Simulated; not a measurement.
# Simulated STM of W(110)-(2x1)-Cl, hollow site, part 3 of 3

What would an STM show on W(110)-(2x1)-Cl, hollow site at several biases?

Plane-wave DFT, PBE, built-in PAW (the session's first sound run).

So far, work function, upper face (eV): step 2 (relaxation) 4.19; step 3 (band densities for the images) 4.20.

## (4) A changed input

Level of this step: plane-wave DFT, PBE, built-in PAW; Tersoff-Hamann images.

A run with a changed input: it repeats the earlier run that gave the images with kpoints.mp_grid.grid from [12, 24, 1] to [3, 6, 1]; its output block differs too.

input.yaml reads:

```yaml
crystal:
  lattice:
    - [5.4732805519, 0.0, 0.0]
    - [0.9122134253, 2.5801291957, 0.0]
    - [0.0, 0.0, 25.9259188611]
  atoms:
    - { symbol: W, position: [0.0, 0.0, 0.3278572322] }
    - { symbol: W, position: [0.5, 0.0, 0.3278572322] }
    - { symbol: W, position: [0.25, 0.5, 0.4140434708] }
    - { symbol: W, position: [0.75, 0.5, 0.4140434708] }
    - { symbol: W, position: [0.0017675092, 0.0026319292, 0.5010099385] }
    - { symbol: W, position: [0.4999120346, 0.0025707255, 0.5019633879] }
    - { symbol: W, position: [0.2455948992, 0.4913554387, 0.5879718415] }
    - { symbol: W, position: [0.7595278156, 0.5297781419, 0.5862154999] }
    - { symbol: Cl, position: [0.4444801458, 0.8079079148, 0.6604731169] }
kpoints:
  mp_grid: { grid: [3, 6, 1] }
hamiltonian:
  xc: pbe
scf:
  occupations: { method: fermi_dirac, width: 0.05 }
  convergence: { dr2_threshold: 1.0e-09 }
  n_extra_bands: 20
efield:
  axis: 3
  dipole_correction: true
  ramp_position: 0.97
  ramp_width: 0.06
output:
  band_densities: [{ e_range: [-0.4, 0] }, { e_range: [0, 0.4] }]
  write_potential: true
  write_density: true
  volumetric_format: npy
```

The run is started by

```sh
$ dft run input.yaml --threads 4 --pin off --max-ram 6144MiB --backend cpu --events-out ev --progress --plain --runs-dir out
```

Numbers of over 12 decimals in the logs are rounded to 6 here.

What it wrote:

```text
[...]
Crystal: 9 atoms, lattice volume = 366.120 Å³
Basis set: ecut = 420 eV, 7219 PW (Γ)
Bands: 80, of which v1, the nominal top of the filled ones, is band 60 counted from 1 (59 counted from 0)
Symmetry: 1 space group operations
[...]
k-points: 10 of 18 (time reversal used)
[...]
SCF iter   1: F=—  HF=-84154.516666 eV  |F-HF|=—  |Δ(HF+E_count)|=         —  Δρ=6.91e-3  dr2=1.63e0  ethr=1.77e-3  p=0.035 e·Å  D=1.73e-2 V/Å  ΔV_dip=-0.45 eV  dr2_dipole=5.74e-2  V_vac-E_F(+/−)=4.58/5.03 eV  ⟨swp⟩=8.1  Hψ=3643  notcnv=0  defer=28
[...]
SCF iter  11: F=-84154.435549 eV  HF=-84154.435549 eV  |F-HF|=8.73e-11  |Δ(HF+E_count)|=  4.37e-11  Δρ=1.95e-7  dr2=4.09e-10  ethr=1.00e-12  p=0.060 e·Å  D=2.94e-2 V/Å  ΔV_dip=-0.76 eV  dr2_dipole=2.35e-12  V_vac-E_F(+/−)=4.18/4.95 eV  ⟨swp⟩=15.1  Hψ=3026  notcnv=0
SCF 1 converged in 11 iterations: F = -84154.435549 eV  dr2 = 4.09e-10
[...]
SCF converged after 11 iterations
Free energy (F): -84154.435549 eV
[...]
Internal energy: -84154.387619 eV  (E = F + TS)
E sigma→0 (E₀):  -84154.411584 eV
Entropy (-TS):   -0.047930 eV (-5.326 meV/atom)
Fermi energy:    5.546310 eV
Dipole field:    D = 0.029410 V/Å  (p = 0.059505 e·Å, saw-weighted, corrected)
Work function:   Φ+ = 4.1836 eV   Φ− = 4.9460 eV
[...]
--- Band table (eV; the first three rows and the last of 10) ---
  k-point 0: bands = [... 56 lower, 4.4728, 4.8759, 5.4110, 6.0313, 6.2962, 6.3502, 7.2166, 7.3390, ... 16 higher]
  k-point 1: bands = [... 56 lower, 4.2912, 4.5908, 4.6812, 5.0181, 5.4822, 6.0540, 6.1738, 6.7893, ... 16 higher]
  k-point 2: bands = [... 56 lower, 4.8555, 5.3713, 5.7099, 6.3271, 6.7243, 7.0413, 7.0772, 7.1948, ... 16 higher]
  k-point 9: bands = [... 56 lower, 3.9927, 4.0760, 4.1509, 5.1254, 5.6063, 5.9370, 6.0127, 6.3850, ... 16 higher]
--- Band densities, each state counted as filled ---
  window                                       electrons  max residual (eV)  cut levels
  e_range: [-0.4, 0]                            1.888889             3.9e-6           0
  e_range: [0, 0.4]                             2.555556             3.7e-5           0
```

Elapsed: 19 s, on 4 threads of Arm Neoverse N1, shared host; peak memory 1 GiB.

```csv
quantity,this run,earlier run,difference
"work function, upper face (eV)",4.184,4.201,-0.018
"work function, lower face (eV)",4.946,4.905,0.042
dipole along the normal (e·Å),0.05950,0.05487,0.0046
decay constant at -0.4 V (Å⁻¹),1.152,1.237,-0.084
"corrugation at -0.4 V, setpoint from 3 Å (Å)",0.4821,0.8636,-0.38
decay constant at +0.4 V (Å⁻¹),1.198,1.191,0.0064
"corrugation at +0.4 V, setpoint from 3 Å (Å)",1.231,0.9388,0.29
```

What moves beyond 0.01 in its unit (for the dipole 0.5 % and 5e-5 e·Å, for corrugations under 0.1 Å a tenth of their size): corrugation at -0.4 V, setpoint from 3 Å (-0.381 Å), corrugation at +0.4 V, setpoint from 3 Å (+0.293 Å), dipole along the normal (+0.00464 e·Å), decay constant at -0.4 V (-0.0844 Å⁻¹) and work function, lower face (+0.0415 eV), among others.

The change shows in the results, which are not taken further.

## (5) Varying the input: scf.initial_density.chi_scale = 0.3

Another changed input: it repeats the earlier run that gave the images with scf.initial_density.chi_scale to 0.3; its output block differs too.

Edit input.yaml of step 4 so:

```diff
@@ -16,3 +16,3 @@
 kpoints:
-  mp_grid: { grid: [3, 6, 1] }
+  mp_grid: { grid: [12, 24, 1] }
 hamiltonian:
@@ -23,2 +23,3 @@
   n_extra_bands: 20
+  initial_density: { chi_scale: 0.3 }
 efield:
```

What it wrote:

```text
[...]
Crystal: 9 atoms, lattice volume = 366.120 Å³
Basis set: ecut = 420 eV, 7219 PW (Γ)
Bands: 80, of which v1, the nominal top of the filled ones, is band 60 counted from 1 (59 counted from 0)
Symmetry: 1 space group operations
[...]
k-points: 146 of 288 (time reversal used)
[...]
SCF iter   1: F=—  HF=-85145.564540 eV  |F-HF|=—  |Δ(HF+E_count)|=         —  Δρ=2.99e-1  dr2=1.73e4  ethr=3.10e-3  p=-5.471 e·Å  D=-2.70e0 V/Å  ΔV_dip=70.10 eV  dr2_dipole=1.10e4  V_vac-E_F(+/−)=64.78/-5.33 eV  ⟨swp⟩=31.2  Hψ=174747  notcnv=0  defer=1000
[...]
SCF iter  27: F=-84154.297449 eV  HF=-84154.297449 eV  |F-HF|=2.91e-11  |Δ(HF+E_count)|=   1.14e-8  Δρ=1.54e-7  dr2=3.16e-10  ethr=1.00e-12  p=0.055 e·Å  D=2.71e-2 V/Å  ΔV_dip=-0.70 eV  dr2_dipole=5.59e-12  V_vac-E_F(+/−)=4.20/4.90 eV  ⟨swp⟩=24.3  Hψ=81530  notcnv=0
SCF 1 converged in 27 iterations: F = -84154.297449 eV  dr2 = 3.16e-10
[...]
SCF converged after 27 iterations
Free energy (F): -84154.297449 eV
[...]
Internal energy: -84154.253161 eV  (E = F + TS)
E sigma→0 (E₀):  -84154.275305 eV
Entropy (-TS):   -0.044287 eV (-4.921 meV/atom)
Fermi energy:    5.548107 eV
Dipole field:    D = 0.027117 V/Å  (p = 0.054866 e·Å, saw-weighted, corrected)
Work function:   Φ+ = 4.2015 eV   Φ− = 4.9045 eV
[...]
--- Band table (eV; the first three rows and the last of 146) ---
  k-point 0: bands = [... 56 lower, 4.4830, 4.8864, 5.4167, 6.0405, 6.3061, 6.3571, 7.2182, 7.3418, ... 16 higher]
  k-point 1: bands = [... 56 lower, 4.4242, 4.9183, 5.3306, 5.8947, 6.1904, 6.3638, 7.0981, 7.1676, ... 16 higher]
  k-point 2: bands = [... 56 lower, 4.4372, 4.9043, 5.1924, 5.5535, 5.7624, 6.4826, 6.7283, 6.9792, ... 16 higher]
  k-point 145: bands = [... 56 lower, 4.6681, 4.6849, 4.8043, 5.3353, 5.6094, 5.9336, 6.1095, 6.6664, ... 16 higher]
--- Band densities, each state counted as filled ---
  window                                       electrons  max residual (eV)  cut levels
  e_range: [-0.4, 0]                            2.388889             6.3e-6           0
  e_range: [0, 0.4]                             2.208333             4.9e-5           0
```

It took 28 min on 4 threads; peak memory 4.1 GiB.

This step gave:

| Property | Result |
| --- | --- |
| work function, lower face | 4.904 eV |
| step between the vacuum levels | -0.7030 eV |

Tip height over the top atom over a1 and a2. Constant current at the density 1.214e-05 e/Å^3, sample bias -0.4 V.

Values in Å, 12 rows by 16 columns, each cell a mean:
```
2.54 2.67 2.84 3.00 3.15 3.22 3.26 3.26 3.20 3.11 2.98 2.82 2.62 2.51 2.46 2.47
2.54 2.67 2.85 3.01 3.16 3.24 3.28 3.28 3.23 3.13 3.00 2.83 2.63 2.51 2.47 2.47
2.54 2.67 2.84 3.01 3.16 3.25 3.29 3.29 3.25 3.16 3.03 2.86 2.65 2.52 2.47 2.47
2.54 2.66 2.83 3.00 3.16 3.25 3.29 3.30 3.26 3.18 3.05 2.88 2.67 2.54 2.48 2.47
2.52 2.64 2.80 2.98 3.14 3.23 3.29 3.30 3.26 3.19 3.07 2.90 2.69 2.55 2.48 2.47
2.51 2.62 2.78 2.95 3.12 3.22 3.27 3.29 3.26 3.19 3.07 2.92 2.71 2.56 2.48 2.47
2.50 2.60 2.76 2.93 3.09 3.19 3.25 3.27 3.24 3.17 3.06 2.92 2.71 2.56 2.48 2.46
2.49 2.59 2.75 2.92 3.08 3.17 3.23 3.25 3.22 3.15 3.05 2.90 2.71 2.56 2.48 2.45
2.49 2.59 2.75 2.92 3.07 3.16 3.21 3.23 3.20 3.13 3.03 2.88 2.69 2.55 2.47 2.45
2.50 2.61 2.77 2.93 3.08 3.16 3.21 3.22 3.18 3.11 3.00 2.85 2.67 2.54 2.46 2.45
2.51 2.63 2.80 2.96 3.10 3.18 3.22 3.22 3.18 3.10 2.98 2.83 2.64 2.52 2.46 2.45
2.52 2.65 2.82 2.98 3.12 3.20 3.24 3.24 3.18 3.10 2.97 2.82 2.63 2.51 2.46 2.46
```
Columns: a1 from 0 to 0.95; rows upwards: a2 from 0 to 0.95.

Tip height over the top atom over a1 and a2. Constant current at the density 1.123e-05 e/Å^3, sample bias +0.4 V.

Ten even steps from '0' (2.37 Å) to '9' (3.31 Å):
```
01356889999876421000
02356889999876431000
02356899999876431000
02356899999876531000
02356899999986531000
02356899999987532000
02356889999987532000
02356789999987542100
01356789999987542100
01356789999987542100
01346789999987542100
01346789999887542100
01346789999886542100
01346789999876532100
01346788999876532000
01346788998876532000
01356789998876431000
01356789998876431000
01356789998876431000
01356789999876421000
```
Columns: a1 from 0 to 0.95; rows upwards: a2 from 0 to 0.95.

| quantity | this run | earlier run | difference |
| --- | --- | --- | --- |
| work function, upper face (eV) | 4.201 | 4.201 | 6.1e-6 |
| work function, lower face (eV) | 4.904 | 4.905 | -3.8e-5 |
| dipole along the normal (e·Å) | 0.05487 | 0.05487 | -3.4e-6 |
| decay constant at -0.4 V (Å⁻¹) | 1.237 | 1.237 | -1.1e-5 |
| corrugation at -0.4 V, setpoint from 3 Å (Å) | 0.8636 | 0.8636 | -7.7e-7 |
| decay constant at +0.4 V (Å⁻¹) | 1.191 | 1.191 | -3.8e-5 |
| corrugation at +0.4 V, setpoint from 3 Å (Å) | 0.9388 | 0.9388 | -6.6e-6 |

Nothing in the table moves by 0.01 in its unit (for the dipole 0.5 % and 5e-5 e·Å). The run took 27 SCF cycles against 10.

## (6) What came out

| Item | Value |
| --- | --- |
| work function | 4.20 eV |
| filled states, sample bias -0.05 V, setpoint the mean density at 3 Å | corrugation 0.76 Å, highest over Cl |
| filled states, sample bias -0.05 V, setpoint the mean density at 5 Å | corrugation 0.51 Å, highest over Cl |
| filled states, sample bias -0.4 V, setpoint the mean density at 3 Å | corrugation 0.86 Å, highest over Cl |
| filled states, sample bias -0.4 V, setpoint the mean density at 5 Å | corrugation 0.52 Å, highest over Cl |
| filled states, sample bias -1.2 V, setpoint the mean density at 3 Å | corrugation 0.77 Å, highest over Cl |
| filled states, sample bias -1.2 V, setpoint the mean density at 5 Å | corrugation 0.48 Å, highest over Cl |
| empty states, sample bias +0.05 V, setpoint the mean density at 3 Å | corrugation 1.1 Å, highest over Cl |
| empty states, sample bias +0.05 V, setpoint the mean density at 5 Å | corrugation 0.81 Å, highest over Cl |
| empty states, sample bias +0.4 V, setpoint the mean density at 3 Å | corrugation 0.94 Å, highest over Cl |
| empty states, sample bias +0.4 V, setpoint the mean density at 5 Å | corrugation 0.57 Å, highest over Cl |
| empty states, sample bias +1.2 V, setpoint the mean density at 3 Å | corrugation 0.81 Å, highest over Cl |
| empty states, sample bias +1.2 V, setpoint the mean density at 5 Å | corrugation 0.36 Å, highest over Cl |

What this shows: The bright spots lie over Cl in the filled states and over Cl in the empty states, with corrugations from 0.36 to 1.1 Å. Between 3 and 5 Å the density falls as exp(−2κz) with κ from 1.10 to 1.25 Å⁻¹, so the current drops by a factor of 9.1 to 12 per ångström. Windows of 0.1 eV or less hold few states of the mesh, so their images are sensitive to sampling. The Tersoff-Hamann model takes an s-wave tip and leaves out forces between tip and sample. The in-plane cell was held at the value typed in, not relaxed. Spin-orbit coupling is left out, which matters for the bands of elements this heavy.

[Logs are printed without paths, hosts, clocks, repeated set-up lines and the standing remarks that a program may print on its own settings, such as how far it seeks lower states.]

[Hosts, paths, dates, database ids (printed as entryN), source tags and the programs' standing remarks are cut or masked in the printed files.]
